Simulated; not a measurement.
# SnPt (model cell, started as zinc blende): phonon inputs changed, part 2 of 2

Which inputs matter for the phonons of SnPt (model cell, started as zinc blende), and which break the run?

DFT LDA, scalar-relativistic, plane waves, PAW.

So far, highest frequency on the path or at a solved wavevector (cm⁻¹): step 3 (phonons on a q mesh) 193.

The structure was built from a prototype and need not be the compound's stable phase.

## Step 4: Test: field response on

The change under test: field response on. The response to a static field needs a gap. Against the base run the input also has no q mesh and a cap on SCF iterations.

Input file input.yaml:

```yaml
crystal:
  lattice:
    - [0.0, 2.9533293504, 2.9533293504]
    - [2.9533293504, 0.0, 2.9533293504]
    - [2.9533293504, 2.9533293504, 0.0]
  atoms:
    - { symbol: Pt, position: [0.0, 0.0, 0.0] }
    - { symbol: Sn, position: [0.25, 0.25, 0.25] }
kpoints:
  mp_grid: { grid: [12, 12, 12] }
hamiltonian:
  xc: lda
scf:
  occupations: { method: methfessel_paxton, width: 0.15 }
  max_iter: 90
output:
  eigenvalues: true
phonons:
  method: dfpt
  dielectric: true
  rigid_motions: translations
```

The run is started by

```sh
$ dft run input.yaml --threads 4 --pin off --max-ram 7168MiB --backend cpu --events-out ev --progress --plain --runs-dir out
```

Numbers of over 12 decimals in the logs are rounded to 6 here.

The log of the run:

```text
Engine: dft, aarch64-unknown-linux-gnu
Pseudopotentials: kind: paw
Pseudopotential: Pt, paw, valence charge 18, recommended cutoff 420 eV (normal), Pt.paw
Pseudopotential: Sn, paw, valence charge 14, recommended cutoff 420 eV (normal), Sn.paw
Functional definition: SPW92
  exchange = slater_x
  correlation = pw_c
Crystal: 2 atoms, lattice volume = 51.519 Å³
Basis set: ecut = 420 eV, 965 PW (Γ), exchange–correlation on 60×60×60 points (8 copies of the dense FFT grid, shifted against one another)
Bands: 20, of which v1, the nominal top of the filled ones, is band 16 counted from 1 (15 counted from 0)
Symmetry: 24 space group operations
k-points: 280 of 1728 (irreducible under 4 space group operations, time reversal used)
Non-local potential: Pt, projectors of the file, l = 0: 3, l = 1: 2, l = 2: 2, l = 3: 1
Non-local potential: Sn, projectors of the file, l = 0: 2, l = 1: 2, l = 2: 2, l = 3: 2
PAW form: soft (Blöchl's): semilocal exchange-correlation on the pseudo side does not see the compensation charge
PAW frozen core: Pt, regenerated for the run's functional, and the local potential with it (the file was generated under x = pbe(κ = 0.804, μ = 0.219515), c = pbe(β = 0.066725))
PAW frozen core: Sn, regenerated for the run's functional, and the local potential with it (the file was generated under x = pbe(κ = 0.804, μ = 0.219515), c = pbe(β = 0.066725))
PAW one-centre angular grid: Pt, 590 points (default); XC on 64 Gauss nodes
PAW one-centre angular grid: Sn, 590 points (default); XC on 64 Gauss nodes
Initial density: superposition of atomic densities (neutral atoms: chi_scale 0, normalization atom), corrected by the library's trained network
Initial wavefunctions: pseudopotential atomic-orbital guess
Functional: x = slater, c = lda
SCF iter   1: F=—  HF=-18124.568599 eV  |F-HF|=—  |Δ(HF+E_count)|=         —  Δρ=5.76e-3  dr2=9.59e-3  ethr=1.77e-3  ⟨swp⟩=5.6  Hψ=25944  notcnv=0
preconditioner: auto → Kerker (q_TF=auto, 2.520 Å⁻¹)  [metal: Δε(μ)=0.056 eV  Ē_g=15.407 eV  σ=0.150 eV  W_gap=0.30  n_scr=14 (ndim 8)  ℏωp=25.3 eV  f_vac=0.040  D(μ)=0.90/eV (n_scr^D=0)]
SCF iter   2: F=—  HF=-18124.565278 eV  |F-HF|=—  |Δ(HF+E_count)|=   3.32e-3  S|Δr|=    0.00e0  Δρ=2.57e-3  dr2=1.34e-3  ethr=3.00e-5  ⟨swp⟩=2.0  Hψ=10095  notcnv=0
SCF iter   3: F=—  HF=-18124.564899 eV  |F-HF|=—  |Δ(HF+E_count)|=   3.79e-4  S|Δr|=    0.00e0  Δρ=6.66e-4  dr2=1.35e-4  ethr=4.19e-6  ⟨swp⟩=2.0  Hψ=7023  notcnv=0
SCF iter   4: F=—  HF=-18124.564875 eV  |F-HF|=—  |Δ(HF+E_count)|=   2.40e-5  S|Δr|=    0.00e0  Δρ=1.25e-4  dr2=9.20e-6  ethr=4.23e-7  ⟨swp⟩=2.5  Hψ=9115  notcnv=0
SCF iter   5: F=—  HF=-18124.564867 eV  |F-HF|=—  |Δ(HF+E_count)|=   7.83e-6  S|Δr|=    0.00e0  Δρ=4.87e-5  dr2=1.72e-6  ethr=2.88e-8  ⟨swp⟩=2.5  Hψ=8717  notcnv=0
SCF iter   6: F=—  HF=-18124.564869 eV  |F-HF|=—  |Δ(HF+E_count)|=   2.17e-6  S|Δr|=    0.00e0  Δρ=1.43e-5  dr2=1.81e-7  ethr=5.38e-9  ⟨swp⟩=2.2  Hψ=8607  notcnv=0
SCF iter   7: F=—  HF=-18124.564869 eV  |F-HF|=—  |Δ(HF+E_count)|=   2.34e-8  S|Δr|=    0.00e0  Δρ=4.19e-6  dr2=1.51e-8  ethr=5.66e-10  ⟨swp⟩=2.2  Hψ=7593  notcnv=0
SCF iter   8: F=—  HF=-18124.564869 eV  |F-HF|=—  |Δ(HF+E_count)|=  8.19e-10  S|Δr|=    0.00e0  Δρ=1.14e-6  dr2=1.15e-9  ethr=4.72e-11  ⟨swp⟩=2.0  Hψ=8857  notcnv=0
SCF iter   9: F=-18124.564869 eV  HF=-18124.564869 eV  |F-HF|=0.00e0  |Δ(HF+E_count)|=  1.86e-10  S|Δr|=    0.00e0  Δρ=2.69e-7  dr2=5.30e-11  ethr=1.00e-12  ⟨swp⟩=6.0  Hψ=28192  notcnv=0
SCF 1 converged in 9 iterations: F = -18124.564869 eV  dr2 = 5.30e-11
[...]
Step failed. What follows is not a result of the run: it is the report of the last solve that finished, which converged after 9 SCF iterations.
Free energy (F): -18124.564869 eV
Harris-Foulkes:  -18124.564869 eV  (|F-HF|=0.00e0)
Internal energy: -18124.565042 eV  (E = F + TS)
E sigma→0 (E₀):  -18124.564912 eV
Entropy (-TS):   0.000173 eV (0.086 meV/atom)
Fermi energy:    11.028807 eV
--- Per-component energies (eV) ---
  E_band       = -421.842054
  E_kinetic    = 829.840135
  E_local      = -3469.228199  (includes V_loc(G=0)·N_el)
  E_nonlocal   = 180.786582
  E_hartree    = 1546.738258
  E_xc         = -638.946265
  E_vxc        = -400.853868  (∫ρ·V_xc dr)
  E_paw        = -13175.887987  (= ΣΔE_a)
  E_vpaw       = -655.863654  (= ΣTr[D̂ρ^β])
  E_aug_tail   = 0.000157  (compensation charges beyond the density's cutoff)
  E_ewald      = -3398.756491
  E_core_change = 0.888768  (= ΣΔE_core)
  E_smearing   = 0.000173  (= −TS)
  E_closure    = -0.000000  (closes the sum)
  Σ components = -18124.564869   (vs F -18124.564869, Δ=0.00e0)
--- Band table (eV; the first three rows and the last of 280) ---
  k-point 0: bands = [... 12 lower, 7.0044, 8.3134, 8.3134, 16.2667, 16.9221, 16.9221, 16.9221, 18.0081]
  k-point 1: bands = [... 12 lower, 7.0299, 8.3034, 8.3034, 15.2945, 16.5359, 16.5359, 16.7379, 18.3825]
  k-point 2: bands = [... 12 lower, 7.0961, 8.2843, 8.2843, 13.5565, 15.8882, 15.8882, 16.6388, 18.9511]
  k-point 279: bands = [... 12 lower, 7.7869, 8.3237, 8.6314, 9.7830, 10.1387, 11.5359, 19.2947, 19.5984]
End of that report.
Error: Γ-DFPT ε∞ and Z* are undefined for a ground state with partly filled bands, as here, since free carriers in a crystal screen a static homogeneous field. In a gapped crystal the cause is smearing tails, as with the default Fermi–Dirac width of 0.1 eV at gaps under some 2 eV. If the crystal has a gap, set `scf.occupations.method: fixed`, or, in a phonon run without `phonons.dynamical_quadrupoles`, leave `phonons [...]
```

It took 7.5 s on 4 threads of Arm Neoverse V2, shared host; peak memory 0.57 GiB.

The run ended with an error after its SCF cycle had converged; no result of it is taken.

The fault put into the input: a field response asked of a metal.

## Step 5: Test: Gaussian smearing 0.3 eV

The change under test: Gaussian smearing 0.3 eV. Smearing changes how the states near the Fermi level or the gap screen a displacement. Against the base run the input also has a 2×2×2 q mesh.

input.yaml, the sections that differ from step 4:

```yaml
scf:
  occupations: { method: gaussian, width: 0.3 }
phonons:
  method: dfpt
  qmesh: [2, 2, 2]
  temperatures: { t_max: 1000, t_step: 50 }
  qpath:
    path:
      - [[0.0, 0.0, 0.0], [-0.5, -0.5, 0.0], [-0.375, -0.375, 0.25]]
      - [[-0.375, 0.0, 0.375], [0.0, 0.0, 0.0], [0.0, 0.0, 0.5], [-0.5, -0.25, 0.25], [-0.5, -0.5, 0.0]]
    npoints: 10
# crystal, kpoints, hamiltonian, output: as in step 4
```

The log of the run:

```text
[...]
Crystal: 2 atoms, lattice volume = 51.519 Å³
Basis set: ecut = 420 eV, 965 PW (Γ), exchange–correlation on 60×60×60 points (8 copies of the dense FFT grid, shifted against one another)
Bands: 20, of which v1, the nominal top of the filled ones, is band 16 counted from 1 (15 counted from 0)
Symmetry: 24 space group operations
k-points: 72 of 1728 (time reversal used)
[...]
SCF iter   1: F=—  HF=-18124.589544 eV  |F-HF|=—  |Δ(HF+E_count)|=         —  Δρ=5.79e-3  dr2=9.84e-3  ethr=1.77e-3  ⟨swp⟩=5.1  Hψ=6442  notcnv=0
[...]
SCF iter  10: F=-18124.585789 eV  HF=-18124.585789 eV  |F-HF|=3.64e-12  |Δ(HF+E_count)|=  1.82e-11  Δρ=8.96e-8  dr2=6.52e-12  ethr=1.00e-12  ⟨swp⟩=6.6  Hψ=6339  notcnv=0
SCF 1 converged in 10 iterations: F = -18124.585789 eV  dr2 = 6.52e-12
[...]
SCF iter   4: F=-18124.585789 eV  HF=-18124.585789 eV  |F-HF|=3.64e-12  |Δ(HF+E_count)|=  2.91e-11  Δρ=1.49e-7  dr2=7.94e-12  ethr=1.00e-12  ⟨swp⟩=2.6  Hψ=4039  notcnv=0
SCF 2 converged in 4 iterations: F = -18124.585789 eV  dr2 = 7.94e-12
[...]
SCF converged after 10 iterations
Free energy (F): -18124.585789 eV
[...]
Internal energy: -18124.544086 eV  (E = F + TS)
E sigma→0 (E₀):  -18124.564938 eV
Entropy (-TS):   -0.041703 eV (-20.851 meV/atom)
Fermi energy:    11.046122 eV
[...]
--- Band table (eV; the first three rows and the last of 72) ---
  k-point 0: bands = [... 12 lower, 7.0039, 8.3128, 8.3128, 16.2669, 16.9223, 16.9223, 16.9223, 18.0081]
  k-point 1: bands = [... 12 lower, 7.0294, 8.3028, 8.3028, 15.2946, 16.5360, 16.5360, 16.7381, 18.3826]
  k-point 2: bands = [... 12 lower, 7.0956, 8.2838, 8.2838, 13.5564, 15.8883, 15.8883, 16.6389, 18.9513]
  k-point 71: bands = [... 12 lower, 7.7863, 8.3230, 8.6309, 9.7825, 10.1388, 11.5358, 19.2948, 19.5986]
[...]
ASR residual: 8.420e-5 → 0.000e0 eV/Å²; symmetrization residual: 4.590e-5 eV/Å²
  ASR residual per site (eV/Å²): 8.42e-5 2.21e-5
  Γ frequencies (cm⁻¹): 0.00 0.00 0.00 192.02 192.02 192.02
--- Phonons (arbitrary-q DFPT): 3 irreducible q on the 2×2×2 mesh ---
[...]
interpolated dispersion: 62 rows × 6 modes
[...]
```

The job ended after 59 s (4 threads; peak memory 1.4 GiB; 3.8 min of CPU time).

This step gave:

```
sum-rule residual before enforcement                    : 8.42e-5 eV/Å²
lowest frequency on the path                            : -21.04 cm⁻¹
highest frequency on the path or at a solved wavevector : 195.1 cm⁻¹
highest optical mode at the zone centre (no LO-TO term) : 192.0 cm⁻¹
lowest optical zone-centre mode                         : 192.0 cm⁻¹
lowest mode on the q mesh (acoustic modes at Γ apart)   : -21.04 cm⁻¹
```

Frequencies (cm⁻¹) solved at each irreducible wavevector; negative means imaginary. Frequencies by wavevector, by row:

```csv
q in reciprocal lattice units,star,mode 1,mode 2,mode 3,mode 4,mode 5,mode 6
0 0 0,1,0,0,0,192,192,192
0 0 -0.5,4,-2.2,-2.2,101.9,177.1,190.7,190.7
0 -0.5 -0.5,3,-21,-21,123.4,167.2,188.3,188.3
```

Patterns of degenerate modes are one choice out of their space. The modes at Γ (shares of kinetic energy by element, %):

```csv
mode,frequency (cm⁻¹),symmetry,Pt %,Sn %
1,0.0,acoustic,62,38
2,0.0,acoustic,62,38
3,0.0,acoustic,62,38
4,192.0,T2,38,62
5,192.0,T2,38,62
6,192.0,T2,38,62
```

With Gaussian smearing 0.3 eV the modes at Γ move by up to 0.9 cm⁻¹.

## Step 6: Test: a typed displacement of 0.01 Å

The change under test: a typed displacement of 0.01 Å. A short step drowns in force noise and a long one picks up anharmonic terms. Against the base run the input also has finite displacements, to which this key belongs, in place of linear response, in a 2×2×2 supercell.

Edit input.yaml of step 5 so:

```diff
@@ -13,3 +13,3 @@
 scf:
-  occupations: { method: gaussian, width: 0.3 }
+  occupations: { method: methfessel_paxton, width: 0.15 }
 output:
@@ -17,4 +17,4 @@
 phonons:
-  method: dfpt
-  qmesh: [2, 2, 2]
+  method: fd
+  supercell: [2, 2, 2]
   temperatures: { t_max: 1000, t_step: 50 }
@@ -25 +25,2 @@
     npoints: 10
+  amplitude: 0.01
```

The log of the run:

```text
Warning: phonons: the dynamical matrix that this run interpolates holds no multipole term above the dipole-dipole one, and a site of this crystal is no centre of inversion, so its interpolated transverse optical and acoustic branches and sound speeds can stay off near Gamma, and the density of states and the thermodynamics with them. What a run solves at a wave vector of phonons.qpoints, Gamma apart, where the deck admits one, is free of this, and under fd what a larger phonons.supercell samples
Engine: dft, aarch64-unknown-linux-gnu
Pseudopotentials: kind: paw
Pseudopotential: Pt, paw, valence charge 18, recommended cutoff 420 eV (normal), Pt.paw
Pseudopotential: Sn, paw, valence charge 14, recommended cutoff 420 eV (normal), Sn.paw
Functional definition: SPW92
  exchange = slater_x
  correlation = pw_c
Crystal: 16 atoms, lattice volume = 412.150 Å³
Basis set: ecut = 420 eV, 7991 PW (Γ)
Bands: 151, of which v1, the nominal top of the filled ones, is band 128 counted from 1 (127 counted from 0)
Symmetry: 192 space group operations
k-points: 16 of 216 (time reversal used)
Non-local potential: Pt, projectors of the file, l = 0: 3, l = 1: 2, l = 2: 2, l = 3: 1
Non-local potential: Sn, projectors of the file, l = 0: 2, l = 1: 2, l = 2: 2, l = 3: 2
PAW form: soft (Blöchl's): semilocal exchange-correlation on the pseudo side does not see the compensation charge
PAW frozen core: Pt, regenerated for the run's functional, and the local potential with it (the file was generated under x = pbe(κ = 0.804, μ = 0.219515), c = pbe(β = 0.066725))
PAW frozen core: Sn, regenerated for the run's functional, and the local potential with it (the file was generated under x = pbe(κ = 0.804, μ = 0.219515), c = pbe(β = 0.066725))
PAW one-centre angular grid: Pt, 590 points (default); XC on 64 Gauss nodes
PAW one-centre angular grid: Sn, 590 points (default); XC on 64 Gauss nodes
Initial density: handed on by an earlier stage of this run
Initial wavefunctions: those handed on with the density
Functional: x = slater, c = lda
SCF iter   1: F=—  HF=-144996.518954 eV  |F-HF|=—  |Δ(HF+E_count)|=         —  Δρ=2.22e-7  dr2=2.89e-10  ethr=3.91e-12  ⟨swp⟩=3.0  Hψ=6178  notcnv=0
preconditioner: auto → LDOS  [metal: Δε(μ)=0.056 eV  Ē_g=14.233 eV  σ=0.150 eV  W_gap=0.31  n_scr=112 (ndim 8)  ℏωp=25.3 eV  f_vac=0.032  D(μ)=7.32/eV (n_scr^D=50)  β→1.0]
SCF iter   2: F=-144996.518954 eV  HF=-144996.518954 eV  |F-HF|=2.91e-11  |Δ(HF+E_count)|=  1.16e-10  S|Δr|=    0.00e0  Δρ=5.10e-8  dr2=1.58e-11  ethr=1.00e-12  ⟨swp⟩=3.0  Hψ=5420  notcnv=0
SCF 1 converged in 2 iterations: F = -144996.518954 eV  dr2 = 1.58e-11
[...]
Bands: 20, of which v1, the nominal top of the filled ones, is band 16 counted from 1 (15 counted from 0)
Symmetry: 24 space group operations
k-points: 72 of 1728 (time reversal used)
[...]
eigensolver tolerance schedule: the retry pair's looser diagonalisation over-reported the residual by 105338.87 of it (diagonalisation noise at an unbounded share of the residual, at the tolerance the schedule requests for it); recorded, not acted on — ethr = c·dr2/N_el stays at c = 1.0e-1
[...]
SCF 2 converged in 2 iterations: F = -18124.564869 eV  dr2 = 3.71e-10
[...]
phonons: the bands overlap, so this run is a metal and interpolates without the dipole-dipole term. If the crystal is really an insulator or semiconductor, its LO-TO splitting is missing
Symmetry: 4 space group operations
k-points: 46 of 216 (time reversal used)
[...]
SCF 3 converged in 8 iterations: F = -144996.518415 eV  dr2 = 5.78e-12
[...]
```

Elapsed: 2.2 min, on 4 threads; peak memory 3 GiB.

The run was cut off at the time limit after its SCF cycle had converged; no result of it is taken.

The program's message: “Warning: rende”

## Step 7: Results

```json
{
 "highest optical mode at the zone centre (no LO-TO term), base": "191 cm⁻¹",
 "lowest optical zone-centre mode, base": "191 cm⁻¹",
 "highest optical mode at the zone centre (no LO-TO term), Gaussian smearing 0.3 eV": "192 cm⁻¹",
 "lowest optical zone-centre mode, Gaussian smearing 0.3 eV": "192 cm⁻¹"
}
```

What this shows: With field response on the run ended with an error: a field response asked of a metal. With Gaussian smearing 0.3 eV the modes at Γ move by up to 0.9 cm⁻¹. With a typed displacement of 0.01 Å the run was stopped at its time limit after 131 s, which says nothing on the setting. The base run itself has imaginary modes: it ran to its end, but the structure is not a minimum. With no gap, or one that is small against the smearing, the frequencies hang on the k mesh and the smearing, most of all near Kohn anomalies. Spin-orbit coupling is left out, which can matter for the heavy elements here. The starting cell was built on a prototype and not taken from a measurement, so the phase need not exist. These are harmonic frequencies at zero temperature: anharmonic shifts, linewidths and thermal expansion are left out.

[Logs are printed without paths, hosts, clocks, repeated set-up lines and the standing remarks that a program may print on its own settings, such as how far it seeks lower states.]

[Hosts, paths, dates, database ids (printed as entryN), source tags and the programs' standing remarks are cut or masked in the printed files.]
